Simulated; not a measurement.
Entries from a set of simulations; values are calculated unless marked as measured.

### Simulated STM of W(100)-c(2x2)-Au, hollow site

The cell holds 11 atoms: 10 W and 1 Au. Cell: a = 4.469 Å, b = 4.469 Å, c = 25.380 Å, α = 90.0°, β = 90.0°, γ = 90.0°. Vacuum lies along c.

```xyz
11
Lattice="4.4689 0.0000 0.0000 0.0000 4.4689 0.0000 0.0000 0.0000 25.3798" Properties=species:S:1:pos:R:3
W     0.0000    0.0000    8.5000
W     2.2345    2.2345    8.5000
W     0.0000    2.2345   10.0800
W     2.2345    0.0000   10.0800
W     0.0000    0.0000   11.6674
W     2.2345    2.2345   11.6674
W     0.0000    2.2345   13.3052
W     2.2345    0.0000   13.2544
W     0.0000    0.0000   14.7787
W     2.2345    2.2345   14.7787
Au    2.2345    0.0000   16.5601
```

| Quantity | Value |
| --- | --- |
| method | plane-wave DFT, PBE, built-in PAW; Tersoff-Hamann images (and 1 further level or step) |
| program | unnamed code |
| settings of one run | cutoff 420 eV, 14×14×1 k-mesh, Fermi-Dirac occupations, smearing width 0.05 eV, surface W(100)-c(2x2)-Au, hollow site, biases (-0.05, -0.4, -1.2, 0.05, 0.4, 1.2) V, heights (3, 4.5) Å, PAW set soft 2 |
| cost | 4 runs, 3.5 min in all on 4 threads of Intel Xeon Platinum 8488C (Sapphire Rapids), shared host (the runs of this entry) |
| notes | The program’s warnings: xc potential rough in thin density. Windows of 0.1 eV or less hold few states of the mesh, so their images are sensitive to sampling. The in-plane cell was held at the value typed in, not relaxed. Spin-orbit coupling is left out, which matters for the bands of elements this heavy. |
| work function | 4.68 eV |
| filled states, sample bias -0.05 V, setpoint the mean density at 3 Å | corrugation 0.72 Å, highest over Au |
| filled states, sample bias -0.05 V, setpoint the mean density at 4.5 Å | corrugation 0.34 Å, highest over Au |
| filled states, sample bias -0.4 V, setpoint the mean density at 3 Å | corrugation 0.48 Å, highest over Au |
| filled states, sample bias -0.4 V, setpoint the mean density at 4.5 Å | corrugation 0.19 Å, highest over Au |
| filled states, sample bias -1.2 V, setpoint the mean density at 3 Å | corrugation 0.85 Å, highest over Au |
| filled states, sample bias -1.2 V, setpoint the mean density at 4.5 Å | corrugation 0.41 Å, highest over Au |
| empty states, sample bias +0.05 V, setpoint the mean density at 3 Å | corrugation 1.1 Å, highest over Au |
| empty states, sample bias +0.05 V, setpoint the mean density at 4.5 Å | corrugation 0.57 Å, highest over Au |
| empty states, sample bias +0.4 V, setpoint the mean density at 3 Å | corrugation 0.58 Å, highest over Au |
| empty states, sample bias +0.4 V, setpoint the mean density at 4.5 Å | corrugation 0.28 Å, highest over Au |
| empty states, sample bias +1.2 V, setpoint the mean density at 3 Å | corrugation 0.78 Å, highest over Au |
| empty states, sample bias +1.2 V, setpoint the mean density at 4.5 Å | corrugation 0.41 Å, highest over Au |

The bright spots lie over Au in the filled states and over Au in the empty states, with corrugations from 0.19 to 1.1 Å. Between 3 and 5 Å the density falls as exp(−2κz) with κ from 1.16 to 1.26 Å⁻¹, so the current drops by a factor of 10 to 12 per ångström.

[Logs are printed without paths, hosts, clocks, repeated set-up lines and the standing remarks that a program may print on its own settings, such as how far it seeks lower states.]

[Hosts, paths, dates, database ids (printed as entryN), source tags and the programs' standing remarks are cut or masked in the printed files.]
